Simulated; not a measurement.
# One crystal, many levels of theory: Ge2WN4 (MoSi2N4-type monolayer)

Which level of theory is worth its cost for the gap of Ge2WN4 (MoSi2N4-type monolayer)?

Calculated with an electronic-structure code; density functionals, hybrids and G0W0, plane waves, PAW.

Report form: the programs' logs are mostly left out.

In doubt: masses and optical values from hybrid runs of this build are listed as unsure (step 7), which bears on the screening that GW takes from such a start.

**1. The structure**

The cell holds 7 atoms: 1 W, 4 N and 2 Ge. Cell: a = 3.023 Å, b = 3.023 Å, c = 38.000 Å, α = 90.0°, β = 90.0°, γ = 120.0°. Vacuum lies along c.

The structure was relaxed with PBE. The runs that relaxed it are not among those shown. Spin-orbit coupling is left out unless a step names it. The Coulomb interaction is cut off across the vacuum.

**2. PBE on the 9×9×1 mesh**

Levels along a band path, at the cheap level, show where the edges lie and whether the meshes to come will hold them.

This step: DFT, PBE, plane waves, PAW; PAW set soft_1.

File input.yaml:

```yaml
crystal:
  lattice:
    - [3.0225679901, 0.0, 0.0]
    - [-1.511283995, 2.6176206641, 0.0]
    - [0.0, 0.0, 38.0]
  atoms:
    - { symbol: W, position: [0.0, 0.0, 0.5] }
    - { symbol: "N", position: [0.3333333333, 0.6666666667, 0.5320268673] }
    - { symbol: "N", position: [0.3333333333, 0.6666666667, 0.4679731327] }
    - { symbol: Ge, position: [0.3333333333, 0.6666666667, 0.5814330809] }
    - { symbol: Ge, position: [0.3333333333, 0.6666666667, 0.4185669191] }
    - { symbol: "N", position: [0.6666666667, 0.3333333333, 0.5976206751] }
    - { symbol: "N", position: [0.6666666667, 0.3333333333, 0.4023793249] }
  periodic: [true, true, false]
kpoints:
  mp_grid: { grid: [9, 9, 1] }
  band_path:
    path:
      - [0, 0, 0]
      - [0.5, 0, 0]
      - [0.3333333333333, 0.3333333333333, 0]
      - [0, 0, 0]
    npoints: 10
hamiltonian:
  xc: pbe
  pseudopotentials: { kind: paw, paw: { folder: soft_1 } }
scf:
  occupations: { method: fermi_dirac, width: 0.02 }
  n_extra_bands: 6
output:
  eigenvalues: true
  write_density: true
  write_potential: true
  elf: true
  volumetric_format: npy
```

On the command line:

```
$ dft run input.yaml --threads 4 --pin off --max-ram 17510MiB --backend cpu --events-out ev --progress --plain --runs-dir out
```

Wall time 12 s (4 threads of Arm Neoverse V1, shared host); peak memory 0.69 GiB; 46 s of CPU time.

Numbers from this step:

```
filled bands                    : 31
gap                             : 1.261 eV
valence top at                  : k = (0.033, 0.033, 0.000)
conduction bottom at            : K
least direct gap                : 1.764 eV
cell height                     : 38 Å
thickness between outer atoms   : 7.419 Å
ionisation potential (top face) : 5.296 eV
electron affinity (top face)    : 4.035 eV
```

The gap is indirect, with the least direct gap 0.50 eV higher.

**3. PBE+SOC on the 9×9×1 mesh**

Spin-orbit coupling can split or shift the edges; a non-collinear run measures by how much.

This step: DFT, PBE with spin-orbit coupling, plane waves, PAW; PAW set soft_1.

input.yaml: that of step 2 with these lines changed.

```diff
@@ -25,11 +25,10 @@
   xc: pbe
-  pseudopotentials: { kind: paw, paw: { folder: soft_1 } }
+  pseudopotentials: { kind: paw_fr, paw: { folder: soft_1 } }
 scf:
   occupations: { method: fermi_dirac, width: 0.02 }
-  n_extra_bands: 6
+  n_extra_bands: 12
+magnetization:
+  noncollinear: true
+  spin_orbit: true
 output:
   eigenvalues: true
-  write_density: true
-  write_potential: true
-  elf: true
-  volumetric_format: npy
```

Run time: 86 s. Hardware: 4 threads; peak memory 2.1 GiB; 5.6 min of CPU time.

Numbers from this step:

```yaml
filled_bands: 62
gap: 1.245 eV
valence_top_at: k = (0.033, 0.033, 0.000)
conduction_bottom_at: K
least_direct_gap: 1.602 eV
cell_height: 38 Å
thickness_between_outer_atoms: 7.419 Å
ionisation_potential_top_face: 5.297 eV
electron_affinity_top_face: 4.053 eV
```

The gap stands −0.02 eV against PBE.

**4. HSE06 on the 6×6×1 mesh**

The screened hybrid is the usual rung above semilocal functionals: a quarter of exact exchange, cut off beyond a few ångström.

This step: DFT, HSE06, plane waves, PAW; PAW set soft_1.

input.yaml: that of step 3 with these lines changed.

```diff
@@ -15,20 +15,22 @@
 kpoints:
-  mp_grid: { grid: [9, 9, 1] }
+  mp_grid: { grid: [6, 6, 1] }
   band_path:
     path:
-      - [0, 0, 0]
-      - [0.5, 0, 0]
-      - [0.3333333333333, 0.3333333333333, 0]
-      - [0, 0, 0]
-    npoints: 10
+      - [0.0, 0.0, 0.0]
+      - [0.5, 0.0, 0.0]
+      - [0.3333333333, 0.3333333333, 0.0]
+      - [0.0333333333, 0.0333333333, 0.0]
+    npoints: 1
 hamiltonian:
-  xc: pbe
-  pseudopotentials: { kind: paw_fr, paw: { folder: soft_1 } }
+  xc: hse06
+  pseudopotentials: { kind: paw, paw: { folder: soft_1 } }
 scf:
-  occupations: { method: fermi_dirac, width: 0.02 }
-  n_extra_bands: 12
-magnetization:
-  noncollinear: true
-  spin_orbit: true
+  occupations: { method: fixed }
+  n_extra_bands: 6
+  convergence: { dr2_threshold: 1.0e-10 }
 output:
   eigenvalues: true
+  write_density: true
+  write_potential: true
+  elf: true
+  volumetric_format: npy
```

Wall time 1.7 min (4 threads); peak memory 4.2 GiB; 6.3 min of CPU time.

Numbers from this step:

```yaml
gap: 1.638 eV
valence_top_at: Γ
conduction_bottom_at: K
least_direct_gap: 2.300 eV
ionisation_potential_top_face: 5.678 eV
electron_affinity_top_face: 4.040 eV
```

The gap stands +0.38 eV against PBE.

**5. PBE0 on the 6×6×1 mesh**

PBE0 keeps its quarter of exact exchange at all distances, which suits crystals with ε∞ near 4 best.

This step: DFT, PBE0, plane waves, PAW; PAW set soft_1.

input.yaml: that of step 4 with these lines changed.

```diff
@@ -24,3 +24,3 @@
 hamiltonian:
-  xc: hse06
+  xc: pbe0
   pseudopotentials: { kind: paw, paw: { folder: soft_1 } }
@@ -29,3 +29,2 @@
   n_extra_bands: 6
-  convergence: { dr2_threshold: 1.0e-10 }
 output:
```

The job ended after 1.8 min (4 threads; peak memory 4.2 GiB).

This step gave:

| Property | Result |
| --- | --- |
| gap | 2.284 eV |
| valence top at | Γ |
| conduction bottom at | K |
| least direct gap | 2.954 eV |
| ionisation potential (top face) | 6.011 eV |
| electron affinity (top face) | 3.727 eV |

The gap stands +1.02 eV against PBE.

**6. G0W0@PBE, 6×6×1 mesh, 357 empty bands, screening to 65 eV, PAW set soft_1 files**

G0W0 replaces the xc potential by the self-energy, built once from these orbitals. Only a window of levels is corrected, while the sums run over the empty bands that the input names. This step takes PAW set soft_1 files.

This step: G0W0 on PBE, plane waves, PAW; PAW set soft_1.

input.yaml: that of step 5 with these lines changed.

```diff
@@ -16,11 +16,4 @@
   mp_grid: { grid: [6, 6, 1] }
-  band_path:
-    path:
-      - [0.0, 0.0, 0.0]
-      - [0.5, 0.0, 0.0]
-      - [0.3333333333, 0.3333333333, 0.0]
-      - [0.0333333333, 0.0333333333, 0.0]
-    npoints: 1
 hamiltonian:
-  xc: pbe0
+  xc: pbe
   pseudopotentials: { kind: paw, paw: { folder: soft_1 } }
@@ -28,8 +21,8 @@
   occupations: { method: fixed }
-  n_extra_bands: 6
-output:
-  eigenvalues: true
-  write_density: true
-  write_potential: true
-  elf: true
-  volumetric_format: npy
+  convergence: { dr2_threshold: 1.0e-10 }
+gw:
+  n_empty_bands: 357
+  ecut_chi: 65.0
+  qp_bands: [v2, c2]
+  qp_kpoints: band_edges
+  screening: { model: contour_deformation }
```

Wall time 4.2 min (4 threads); peak memory 3.4 GiB.

This step gave:

- bands summed: 388
- plane waves in the screening matrix: 295
- G0W0 gap on the mesh: 1.882 eV
- k of the valence top: 0, 0, 0
- k of the conduction bottom: 0.3333, 0.3333, 0
- starting gap on the mesh: 1.315 eV
- least direct G0W0 gap on the computed points: 2.538 eV

The gap on the mesh goes from 1.31 eV to 1.88 eV, a correction of +0.57 eV. Between the two edge states, bare exchange in place of the xc potential would open the gap by 4.09 eV, and correlation takes back 3.53 eV. The start differs from the 1.26 eV found before because this mesh misses an edge.

**7. G0W0@HSE06, 6×6×1 mesh, 166 empty bands, screening to 39 eV, PAW set soft_1 files**

The same correction from a different start measures what one shot leaves open. Bands and cutoff are not those of the step before, so part of the change comes from them.

This step: G0W0 on HSE06, plane waves, PAW; PAW set soft_1.

input.yaml: that of step 6 with these lines changed.

```diff
@@ -17,3 +17,3 @@
 hamiltonian:
-  xc: pbe
+  xc: hse06
   pseudopotentials: { kind: paw, paw: { folder: soft_1 } }
@@ -21,6 +21,5 @@
   occupations: { method: fixed }
-  convergence: { dr2_threshold: 1.0e-10 }
 gw:
-  n_empty_bands: 357
-  ecut_chi: 65.0
+  n_empty_bands: 166
+  ecut_chi: 39.0
   qp_bands: [v2, c2]
```

Run time: 4.3 min. Hardware: 4 threads; peak memory 6.4 GiB.

This step gave:

- bands summed: 197
- plane waves in the screening matrix: 189
- G0W0 gap on the mesh: 2.111 eV
- k of the valence top: 0, 0, 0
- k of the conduction bottom: 0.3333, 0.3333, 0
- starting gap on the mesh: 1.638 eV
- least direct G0W0 gap on the computed points: 2.781 eV

Against the run with 6×6×1 mesh, 357 empty bands, screening to 65 eV, PAW set soft_1 files on PBE, the gap moves by +0.23 eV, while the start moved by +0.32 eV.

**8. The ladder**

Times are wall times on 4 threads of Arm Neoverse V1, shared host, good to a factor of about two. G0W0 rows are gaps on the mesh, lowered by the amount that the mesh misses the start's edges, a rough step that assumes the same correction there, and left as they are where G0W0 moved an edge. Each GW time includes its own self-consistent start, and the row with a band path holds that path's cost.

| level | mesh | empty bands, cutoff | gap (eV) | least direct gap (eV) | time |
| --- | --- | --- | --- | --- | --- |
| PBE | 9×9×1 | - | 1.26 | 1.76 | 12 s |
| PBE+SOC | 9×9×1 | - | 1.24 | 1.60 | 86 s |
| HSE06 | 6×6×1 | - | 1.64 | 2.30 | 1.7 min |
| PBE0 | 6×6×1 | - | 2.28 | 2.95 | 1.8 min |
| G0W0@PBE | 6×6×1 | 357, 65 eV | 1.83 | - | 4.2 min |
| G0W0@HSE06 | 6×6×1 | 166, 39 eV | 2.11 | - | 4.3 min |

**9. Results**

```yaml
pbe: 1.26 eV
pbe_soc: 1.24 eV
hse06: 1.64 eV
pbe0: 2.28 eV
g0w0_pbe: 1.83 eV (388 bands)
g0w0_hse06: 2.11 eV (197 bands)
how_g0w0_is_read: gap on the mesh, lowered by the amount that the mesh misses the start's edges, a rough step that assumes the same correction there
known_limits: not at the basis limit; coarse mesh for a sheet; no spin-orbit coupling
```

The lowest rung within 0.25 eV of G0W0@PBE is HSE06 (1.64 eV), though that yardstick moves with the start of G0W0. Of the functionals, HSE06 lies nearest G0W0@PBE (−0.19 eV), at 0.40 times its time. The G0W0 values span 0.28 eV over their starting points, which themselves span 0.38 eV; the highest and lowest are at different counts of bands, so the spread is not like for like. PBE0 lies 0.65 eV above HSE06, from the long-range exchange that HSE06 screens away. Spin-orbit coupling changes the PBE gap by −0.02 eV; only rows marked SOC hold it. The G0W0 rows differ in bands and cutoff, so their differences hold a basis part of either sign. Bands and cutoff are finite, so the gap is not at the basis limit. The miss can reach some tenths of an eV and take either sign; the mesh is an error of its own. Mesh or cutoff lie under what a gap needs, so these runs test behaviour and cost; their gaps are not to be quoted. The mesh in the plane is coarse for a sheet; gap and any exciton binding can still move on denser ones.

[Paths, hosts, dates, memory and timing lines, banners, echoed tables and standing remarks are left out of the program output.]

[Logs are printed without paths, hosts, clocks, repeated set-up lines and the standing remarks that a program may print on its own settings, such as how far it seeks lower states.]

[Runs of the session that timed out or met a known fault of the program may be left out.]

[Cells called generated may have been cut or substituted from an entry of the Crystallography Open Database or the Materials Project.]

[Hosts, paths, dates, database ids (printed as entryN), source tags and the programs' standing remarks are cut or masked in the printed files.]
